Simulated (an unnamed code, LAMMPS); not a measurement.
# Ionic liquid ethylpyridinium acetate at 400 K (225 atoms): a short ab initio trajectory, part 2 of 3

Aim: follow ionic liquid ethylpyridinium acetate at 400 K (225 atoms) for a short time with forces from DFT, then look at structure and electrons in the last frame.

unnamed code; Kohn-Sham DFT, r2SCAN+D3(BJ), PAW (set soft_2), plane waves.

The cell: 81 C, 9 N, 117 H and 18 O. The network of contacts between molecules at the start is that of the classical potential that made the cell. The density was typed from a rule of thumb and may lie off the real one at this temperature. Only the Γ point is sampled, in a cell whose shortest periodic width is 13 Å.

So far. Step 3 (Single point at the start): Neighbours are counted within 1.34 Å (H-C), 1.85 Å (C-C), 1.68 Å (C-O), 1.79 Å (C-N).

## 4. Dynamics at 400 K

A Langevin thermostat couples each atom to a heat bath, at the price of damped dynamics. The time step is 0.5 fs, short enough for the stretching of bonds to hydrogen.

The input, input.yaml:

```yaml
crystal:
  lattice:
    - [13.25922, 0.0, 0.0]
    - [0.0, 13.25922, 0.0]
    - [0.0, 0.0, 13.25922]
  atoms:
    [... the 225 atom lines of step 3 ...]
kpoints:
  mp_grid: { grid: [1, 1, 1] }
hamiltonian:
  xc: r2scan
  dispersion: d3bj
scf:
  occupations: { method: fixed }
output:
  forces: true
  stress: true
md:
  timestep: 0.5
  n_steps: 37
  ensemble: nvt_langevin
  temperature: 400
  initial_velocities: maxwell_boltzmann
  seed: 2820
```

Launch:

```sh
$ dft run input.yaml --threads 4 --pin off --max-ram 8192MiB --backend cpu --events-out ev --progress --plain --runs-dir out
```

Numbers of over 12 decimals in the logs are rounded to 6 here.

Output:

```text
Warning: md: disabling space-group detection — thermal motion breaks the input geometry's symmetry, so no spatial operation reduces the k-mesh or symmetrises the density; time reversal is kept, so that k and −k are solved as one point where they differ and the mesh holds both, and exact exchange and, on two spinor components, a DFT+U term hold to it where the run has them: [...]
[...]
Warning: output.stress: scf.convergence.dr2_threshold = 1e-7 eV (the SCF's general default) is looser than the 1.08e-8 eV advised for a printed stress (1e-10 eV for each atom of the cell: 225, of which 108 are counted). What an SCF threshold leaves in a stress goes as its square root, and in the free energy as the threshold itself, and one threshold admits the most on a small cell: [...]
[...]
Crystal: 225 atoms, lattice volume = 2331.063 Å³
Basis set: ecut = 500 eV, 59085 PW (Γ), exchange–correlation on 400×400×400 points (64 copies of the dense FFT grid, shifted against one another)
Bands: 522, of which v1, the nominal top of the filled ones, is band 297 counted from 1 (296 counted from 0)
Symmetry: 1 space group operations
k-points: 1
[...]
SCF iter   1: F=—  HF=-35948.708141 eV  |F-HF|=—  |Δ(HF+E_count)|=         —  Δρ=1.12e-2  dr2=5.52e0  dr2_τ=2.07e1  ethr=1.77e-3  ⟨swp⟩=5.0  Hψ=1641  notcnv=0  defer=222
[...]
SCF iter  12: F=-35944.552043 eV  HF=-35944.552043 eV  |F-HF|=2.89e-8  |Δ(HF+E_count)|=   1.18e-7  Δρ=8.61e-7  dr2=1.87e-8  dr2_τ=2.72e-9  ethr=1.68e-11  ⟨swp⟩=4.0  Hψ=1140  notcnv=0
SCF 1 converged in 12 iterations: F = -35944.552043 eV  dr2 = 1.87e-8
[...]
md step     0: t =     0.00 fs  T =   398.2 K  F+E_penalty+E_count = -35944.55204336 eV  E_kin = 11.581696 eV  P_inst = 0.3480 GPa  (12 SCF iters)
[... from here on, the SCF cycles and remarks between the steps are left out ...]
md step     1: t =     0.50 fs  T =   394.4 K  F+E_penalty+E_count = -35944.44602920 eV  E_kin = 11.469331 eV  P_inst = 0.3753 GPa  (9 SCF iters)
md step     2: t =     1.00 fs  T =   401.8 K  F+E_penalty+E_count = -35944.52781583 eV  E_kin = 11.687191 eV  P_inst = 0.3738 GPa  (9 SCF iters)
md step     3: t =     1.50 fs  T =   409.6 K  F+E_penalty+E_count = -35944.73935927 eV  E_kin = 11.913628 eV  P_inst = 0.3338 GPa  (9 SCF iters)
md step     4: t =     2.00 fs  T =   418.9 K  F+E_penalty+E_count = -35944.98695412 eV  E_kin = 12.181929 eV  P_inst = 0.2742 GPa  (9 SCF iters)
md step     5: t =     2.50 fs  T =   424.1 K  F+E_penalty+E_count = -35945.18915654 eV  E_kin = 12.334654 eV  P_inst = 0.2038 GPa  (6 SCF iters)
md step     6: t =     3.00 fs  T =   427.6 K  F+E_penalty+E_count = -35945.28820775 eV  E_kin = 12.435290 eV  P_inst = 0.1342 GPa  (6 SCF iters)
md step     7: t =     3.50 fs  T =   422.6 K  F+E_penalty+E_count = -35945.26009308 eV  E_kin = 12.291223 eV  P_inst = 0.0621 GPa  (6 SCF iters)
md step     8: t =     4.00 fs  T =   422.5 K  F+E_penalty+E_count = -35945.13453320 eV  E_kin = 12.286656 eV  P_inst = 0.0090 GPa  (6 SCF iters)
md step     9: t =     4.50 fs  T =   414.7 K  F+E_penalty+E_count = -35944.94574447 eV  E_kin = 12.059523 eV  P_inst = -0.0348 GPa  (6 SCF iters)
md step    10: t =     5.00 fs  T =   409.3 K  F+E_penalty+E_count = -35944.74054941 eV  E_kin = 11.904568 eV  P_inst = -0.0623 GPa  (9 SCF iters)
md step    11: t =     5.50 fs  T =   399.1 K  F+E_penalty+E_count = -35944.57319316 eV  E_kin = 11.606727 eV  P_inst = -0.0954 GPa  (6 SCF iters)
md step    12: t =     6.00 fs  T =   397.6 K  F+E_penalty+E_count = -35944.48558043 eV  E_kin = 11.563556 eV  P_inst = -0.1207 GPa  (6 SCF iters)
md step    13: t =     6.50 fs  T =   398.6 K  F+E_penalty+E_count = -35944.48870244 eV  E_kin = 11.593650 eV  P_inst = -0.1521 GPa  (6 SCF iters)
md step    14: t =     7.00 fs  T =   404.3 K  F+E_penalty+E_count = -35944.59036203 eV  E_kin = 11.758392 eV  P_inst = -0.1852 GPa  (6 SCF iters)
md step    15: t =     7.50 fs  T =   405.3 K  F+E_penalty+E_count = -35944.76271778 eV  E_kin = 11.788519 eV  P_inst = -0.2186 GPa  (6 SCF iters)
md step    16: t =     8.00 fs  T =   415.0 K  F+E_penalty+E_count = -35944.95396729 eV  E_kin = 12.069031 eV  P_inst = -0.2278 GPa  (6 SCF iters)
md step    17: t =     8.50 fs  T =   419.3 K  F+E_penalty+E_count = -35945.10510837 eV  E_kin = 12.195449 eV  P_inst = -0.2286 GPa  (6 SCF iters)
md step    18: t =     9.00 fs  T =   419.7 K  F+E_penalty+E_count = -35945.16408849 eV  E_kin = 12.207558 eV  P_inst = -0.2097 GPa  (6 SCF iters)
md step    19: t =     9.50 fs  T =   417.3 K  F+E_penalty+E_count = -35945.10816832 eV  E_kin = 12.136851 eV  P_inst = -0.1743 GPa  (6 SCF iters)
md step    20: t =    10.00 fs  T =   411.0 K  F+E_penalty+E_count = -35944.97160206 eV  E_kin = 11.953696 eV  P_inst = -0.1370 GPa  (9 SCF iters)
md step    21: t =    10.50 fs  T =   402.7 K  F+E_penalty+E_count = -35944.83606256 eV  E_kin = 11.711401 eV  P_inst = -0.1074 GPa  (6 SCF iters)
md step    22: t =    11.00 fs  T =   405.2 K  F+E_penalty+E_count = -35944.76753050 eV  E_kin = 11.784244 eV  P_inst = -0.0808 GPa  (6 SCF iters)
md step    23: t =    11.50 fs  T =   408.8 K  F+E_penalty+E_count = -35944.81490164 eV  E_kin = 11.889362 eV  P_inst = -0.0698 GPa  (6 SCF iters)
[...]
md step    30: t =    15.00 fs  T =   411.5 K  F+E_penalty+E_count = -35944.93131064 eV  E_kin = 11.966985 eV  P_inst = -0.2367 GPa  (9 SCF iters)
md step    31: t =    15.50 fs  T =   401.1 K  F+E_penalty+E_count = -35944.70522343 eV  E_kin = 11.666253 eV  P_inst = -0.2727 GPa  (6 SCF iters)
md step    32: t =    16.00 fs  T =   396.0 K  F+E_penalty+E_count = -35944.53316924 eV  E_kin = 11.515721 eV  P_inst = -0.2928 GPa  (6 SCF iters)
md step    33: t =    16.50 fs  T =   388.1 K  F+E_penalty+E_count = -35944.43754555 eV  E_kin = 11.285963 eV  P_inst = -0.3101 GPa  (6 SCF iters)
md step    34: t =    17.00 fs  T =   396.7 K  F+E_penalty+E_count = -35944.40773642 eV  E_kin = 11.537748 eV  P_inst = -0.3053 GPa  (6 SCF iters)
md step    35: t =    17.50 fs  T =   398.4 K  F+E_penalty+E_count = -35944.41790368 eV  E_kin = 11.588238 eV  P_inst = -0.3100 GPa  (6 SCF iters)
md step    36: t =    18.00 fs  T =   396.5 K  F+E_penalty+E_count = -35944.46195865 eV  E_kin = 11.532411 eV  P_inst = -0.3088 GPa  (6 SCF iters)
md step    37: t =    18.50 fs  T =   401.6 K  F+E_penalty+E_count = -35944.54868285 eV  E_kin = 11.681384 eV  P_inst = -0.2842 GPa  (9 SCF iters)
[...]
SCF iter   2: F=-35944.548683 eV  HF=-35944.548683 eV  |F-HF|=1.38e-8  |Δ(HF+E_count)|=   1.57e-8  Δρ=4.33e-7  dr2=6.71e-9  dr2_τ=6.26e-10  ethr=3.56e-12  ⟨swp⟩=4.0  Hψ=1128  notcnv=0
SCF 39 converged in 2 iterations: F = -35944.548683 eV  dr2 = 6.71e-9
SCF converged after 2 iterations
Free energy (F): -35944.548683 eV
[...]
Internal energy: -35944.548683 eV  (E = F + TS)
E sigma→0 (E₀):  -35944.548683 eV
Fermi energy:    0.661903 eV
[...]
--- Forces (eV/Å), atoms counted from 1 ---
  atom   1  C     -2.59220247     2.38477700    -3.73677956
  atom   2  C      2.81651981    -1.16419584    -1.12732968
  atom   3  N     -2.15576107    -0.96658721     1.85530964
  atom   4  C     -1.09518544     0.19511445    -0.22203480
  atom   5  C      3.16037108     1.82899537     0.01297801
  atom   6  C     -0.07863377     0.66750086     1.07479402
  atom   7  C      0.54428698    -1.74091509     0.11073091
  atom   8  C     -2.50389313     0.32363964     0.51285630
  atom   9  H      2.16353894    -1.27882873     3.00496396
  atom  10  H     -0.27225301    -0.36717139     0.06978510
  atom  11  H     -0.02314711     0.08017946     0.12104943
  atom  12  H     -0.89585815     0.63132650     1.71277478
  atom  13  H      0.01010582    -0.57035596    -0.56703930
  atom  14  H     -0.44662802    -0.19259452    -1.32572932
[...]
atom 224  H     -0.71636842     0.38410123     0.83535923
  atom 225  H     -0.21068672     0.60762482    -1.08744714
  max |Σ_I F_I| component: 8.25e-5 eV/Å
--- Stress (GPa, compression-positive) ---
       -0.597682      -0.244589      -0.285378
       -0.244589      -1.407745      -0.787944
       -0.285378      -0.787944      -0.452838
  P = ⅓ Tr σ = -0.8194 GPa (-8.194 kbar)
--- MD trajectory: 37 steps, t = 0.0 → 18.5 fs ---
  final state: T = 401.6 K   F+E_penalty+E_count = -35944.54868285 eV   E_kin = 11.681384 eV
```

Wall time 41 min (4 threads of Arm Neoverse V1, shared host); peak memory 6.2 GiB; 2.7 h of CPU time.

The program notes that the SCF threshold is loose for the stress and it switched symmetry off.

Rows from the run:

| time (fs) | T (K) | potential (meV/atom) |
| --- | --- | --- |
| 0.0 | 398 | 0.0 |
| 1.0 | 402 | 0.1 |
| 2.5 | 424 | -2.8 |
| 3.5 | 423 | -3.1 |
| 5.0 | 409 | -0.8 |
| 6.0 | 398 | 0.3 |
| 7.5 | 405 | -0.9 |
| 8.5 | 419 | -2.5 |
| 10.0 | 411 | -1.9 |
| 11.0 | 405 | -1.0 |
| 12.5 | 415 | -2.8 |
| 13.5 | 425 | -3.9 |
| 15.0 | 411 | -1.7 |
| 16.0 | 396 | 0.1 |
| 17.5 | 398 | 0.6 |
| 18.5 | 402 | 0.0 |

Mean square displacement from the first frame to the last: C 0.015 Å², N 0.011 Å², H 0.078 Å², O 0.019 Å².

Mean square displacement against time lag:

```
time lag (fs)   C (Å²)   H (Å²)   N (Å²)   O (Å²)
         0.50   2.2e-5   2.5e-4   1.7e-5   1.9e-5
         1.00   8.7e-5  0.00100   6.8e-5   7.7e-5
         1.50   2.0e-4  0.00222   1.5e-4   1.7e-4
         2.00   3.5e-4  0.00386   2.7e-4   3.1e-4
         2.50   5.4e-4  0.00586   4.1e-4   4.8e-4
         3.00   7.7e-4  0.00817   5.9e-4   6.9e-4
         3.50  0.00103   0.0107   7.9e-4   9.3e-4
         4.00  0.00133   0.0134  0.00102  0.00122
         4.50  0.00166   0.0162  0.00127  0.00153
         5.00  0.00202   0.0191  0.00155  0.00188
         5.50  0.00241   0.0219  0.00184  0.00227
         6.00  0.00282   0.0247  0.00216  0.00269
         6.50  0.00325   0.0275  0.00248  0.00314
         7.00  0.00371   0.0301  0.00282  0.00362
         7.50  0.00417   0.0327  0.00317  0.00414
         8.00  0.00466   0.0353  0.00353  0.00468
         8.50  0.00515   0.0378  0.00389  0.00524
         9.00  0.00566   0.0404  0.00425  0.00584
         9.50  0.00618   0.0429  0.00462  0.00646
```

The drift taken off is the plain mean over atoms, not the centre of mass, so with hydrogen in the cell the heavy atoms' values at short lags are too large.

Over the second half of 18 fs the temperature averages 407 K with swings of 10 K r.m.s. From first frame to last H has the largest mean square displacement, 0.078 Å² at the end; the farthest move is 0.68 Å. The run spans 0.02 ps, too short for its means to be equilibrium values.

## 5. Local order late in the run

The g(r) is a mean over the second half; what follows it is taken at the last frame.

Bonds before and after, by the cutoffs listed below:

```csv
pair,bonds before,bonds after,mean before (Å),mean after (Å),spread before (Å),spread after (Å)
H-C,117,117,1.090,1.094,0.036,0.035
C-C,54,54,1.437,1.436,0.068,0.077
C-O,18,18,1.256,1.260,0.017,0.028
C-N,27,27,1.385,1.398,0.069,0.082
```

Density 1.07 g/cm³, 10.36 Å³ an atom.

Mean of 20 frames. Pair distribution functions g(r), in bins of 0.2 Å:

```csv
r (Å),total,H-H,H-C,H-O,H-N,C-C,C-O
0.90,0.02,0.00,0.04,0.00,0.00,0.00,0.00
1.10,3.59,0.00,9.57,0.00,0.00,0.00,0.00
1.30,1.27,0.00,0.01,0.00,0.00,3.88,7.15
1.50,0.63,0.04,0.00,0.00,0.00,3.52,0.00
1.70,0.53,1.93,0.00,0.00,0.00,0.09,0.00
1.90,0.29,0.90,0.05,0.00,0.64,0.00,0.00
2.10,1.23,0.36,2.15,0.53,6.55,0.00,0.00
2.30,1.08,0.90,0.93,0.93,0.14,1.42,0.99
2.50,0.97,1.58,0.31,1.46,0.70,1.22,1.00
2.70,0.87,1.10,0.60,2.31,0.84,0.53,0.24
2.90,0.71,0.78,0.63,1.83,1.02,0.22,0.57
3.10,0.79,0.95,0.75,1.50,0.22,0.38,1.10
3.30,1.06,0.81,1.44,1.36,2.05,0.33,0.96
3.50,0.93,0.85,1.11,0.77,0.87,0.75,1.23
3.70,0.93,0.86,1.00,0.86,0.77,1.17,0.89
3.90,0.96,0.86,1.07,0.81,0.92,0.89,1.47
4.10,0.97,1.07,0.96,0.92,0.72,1.09,0.97
4.30,1.08,1.17,1.03,0.98,0.81,1.25,1.00
4.50,1.07,1.04,1.14,0.97,0.80,1.15,1.05
4.70,1.06,1.00,1.11,1.04,0.83,1.25,0.89
4.90,1.03,1.06,1.00,1.06,0.95,1.15,1.09
5.10,1.04,1.02,1.01,1.08,0.77,1.14,1.15
5.30,1.06,1.12,0.88,1.08,1.10,1.26,1.18
5.50,1.00,1.01,0.97,0.99,0.97,0.97,1.49
5.70,1.04,1.03,1.01,1.02,1.25,0.86,1.24
5.90,0.99,0.96,0.97,0.94,1.12,0.87,1.31
6.10,0.97,0.98,0.97,0.89,1.03,0.90,0.97
6.30,0.95,0.87,0.95,1.00,1.11,0.92,0.99
```

Bonds by pair of elements; cutoffs follow the first minimum of g(r), held within bounds set by covalent radii, and pairs that aren't listed don't count as bonded:

```csv
pair A-B,cutoff (Å),bonds,mean length (Å),spread (Å),shortest (Å),B about A,A about B
H-C,1.34,117,1.09,0.035,0.998,1,1.44
C-C,1.85,54,1.44,0.077,1.33,1.33,1.33
C-O,1.73,18,1.26,0.028,1.21,0.222,1
C-N,1.79,27,1.40,0.082,1.30,0.333,3
```

How many atoms have how many bonded neighbours:

```
element  mean    1   3   4
      C  3.33    0  54  27
      H     1  117   0   0
      N     3    0   9   0
      O     1   18   0   0
```

Bond angles, per cent of each kind in bins of 5°:

```csv
angle (°),C-C-H,H-C-H,H-C-N,C-C-N,C-C-C
90–95,0.0,4.8,0.0,0.0,0.0
95–100,1.4,4.8,5.6,0.0,0.0
100–105,4.2,20.6,13.9,0.0,0.0
105–110,14.6,38.1,22.2,14.8,0.0
110–115,21.5,23.8,11.1,18.5,3.7
115–120,27.1,6.3,30.6,48.1,63.0
120–125,21.5,1.6,16.7,18.5,29.6
125–130,8.3,0.0,0.0,0.0,3.7
130–135,1.4,0.0,0.0,0.0,0.0
```

Bond angles (no mean is given where the spread exceeds 20°):

| angle | count | mean (°) | spread (°) |
| --- | --- | --- | --- |
| C-C-H | 144 | 116 | 6.8 |
| H-C-H | 63 | 108 | 6 |
| H-C-N | 36 | 112 | 7.6 |
| C-C-N | 27 | 116 | 4.7 |
| C-C-C | 27 | 119 | 2.5 |

Bond length by coordination (bonds to H left out):

```
element  coordination  atoms  mean bond length (Å)
      C             3     54                  1.37
      C             4     27                  1.52
```

Rings of the network by King's shortest-path rule, up to 12 atoms, one path for each pair of neighbours; H, halogens, alkali and alkaline-earth atoms are left out, and the last column divides by all other atoms, bonded or not:

```
ring size (atoms)  rings  per network atom
                6      9             0.083
```

By these cutoffs 67 % of C atoms have 3, all H atoms have 1, all N atoms have 3 and all O atoms have 1 bonded neighbour. The C-C-H angle averages 116° with a spread of 7°. All rings counted have 6 atoms.

(Continued in part 3 of 3.)

[Logs are printed without paths, hosts, clocks, repeated set-up lines and the standing remarks that a program may print on its own settings, such as how far it seeks lower states.]

[Hosts, paths, dates, database ids (printed as entryN), source tags and the programs' standing remarks are cut or masked in the printed files.]
